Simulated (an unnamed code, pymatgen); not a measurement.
**An unknown phase: cell and symmetry from its lines**

Radiation: neutrons of λ = 1.594 Å. One phase. Its formula is BaTi3Ni. Its calculated density is 4.88 g/cm³.

Simulated with pymatgen: kinematic powder neutron diffraction, constant wavelength, bound coherent scattering lengths of natural elements, Lorentz factor 1/(sin² θ cos θ), nuclear scattering alone; isotropic B of 0.63 Å² (Ba), 0.83 Å² (Ni) and 0.87 Å² (Ti). Listed are lines of intensity 0.1 or more between 5° and 70°.

```
2θ (°)      I
22.042  100.0
29.211    7.9
31.694   34.6
32.015   12.9
33.404   34.1
41.784    1.4
43.884    1.1
45.671   20.1
47.734   44.2
48.868    1.2
53.379   25.3
53.589   19.2
57.952    2.0
60.573    0.7
61.924   15.8
63.613   21.8
65.277   12.5
66.206    2.8
66.943    1.4
68.645    3.1
69.990    7.8
```

**Task.** Index the lines, give the cell and say what the absences tell of the space group.

A cell with tetragonal axes accounts for every line: 1/d² = (h² + k²)/a² + l²/c². Least squares over the listed lines gives 1/a² = 0.050051 and 1/c² = 0.007482 Å⁻².

| 2θ (°) | 1/d² obs | hkl | 1/d² calc |
| --- | --- | --- | --- |
| 22.042 | 0.05753 | 101 | 0.05753 |
| 29.211 | 0.10010 | 110 | 0.10010 |
| 31.694 | 0.11739 | 103 | 0.11739 |
| 32.015 | 0.11972 | 004 | 0.11972 |
| 33.404 | 0.13003 | 112 | 0.13003 |
| 41.784 | 0.20020 | 200 | 0.20020 |
| 43.884 | 0.21981 | 114 | 0.21982 |
| 45.671 | 0.23711 | 105 | 0.23711 |
| 47.734 | 0.25773 | 211 | 0.25774 |
| 48.868 | 0.26936 | 006 | 0.26936 |
| 53.379 | 0.31760 | 213 | 0.31759 |
| 53.589 | 0.31992 | 204 | 0.31992 |
| 57.952 | 0.36946 | 116 | 0.36946 |
| 60.573 | 0.40041 | 220 | 0.40040 |
| 61.924 | 0.41668 | 107 | 0.41668 |
| 63.613 | 0.43731 | 215 | 0.43731 |
| 65.277 | 0.45793 | 301 | 0.45794 |
| 66.206 | 0.46957 | 206 | 0.46956 |
| 66.943 | 0.47886 | 008 | 0.47886 |
| 68.645 | 0.50051 | 310 | 0.50051 |
| 69.990 | 0.51779 | 303 | 0.51780 |

Cell: a = 4.4699 Å, c = 11.5607 Å; volume 231.0 Å³.

All indices obey h+k+l=2n, so the lattice is body-centred (I). The space group sets no further condition on zones or rows. Absences alone leave I4, I-4, I4/m, I422, I4mm, I-4m2, I-42m and I4/mmm; intensities must choose among them.

Z = ρV/(1.6605 M) = 4.88 × 231.0/(1.6605 × 339.62) = 2.00, so Z = 2.

The pattern was computed from this structure, BaTi3Ni, I-4m2 (no. 119):

| site | atom | x | y | z |
| --- | --- | --- | --- | --- |
| 2a | Ba | 0 | 0 | 0 |
| 2d | Ni | 1/2 | 0 | 1/4 |
| 2c | Ti | 0 | 1/2 | 1/4 |
| 4e | Ti | 0 | 0 | 0.3456 |

A made-up structure: cell and coordinates come from a PBE relaxation of a made-up starting structure.

What the underlying runs cost (BaTi3Ni), all on 4 threads of Arm Neoverse V2, shared host:

| program | run | level | atoms | k-mesh | cutoff | wall time |
| --- | --- | --- | --- | --- | --- | --- |
| pymatgen | neutron powder pattern | – | – | – | – | 0.91 s |
| unnamed code | cell relaxation | PBE, spin-polarised | 5 | 8×8×8 | 420 eV | 2.6 min |

[Logs are printed without paths, hosts, clocks, repeated set-up lines and the standing remarks that a program may print on its own settings, such as how far it seeks lower states.]

[A formula made up here can match a known compound.]
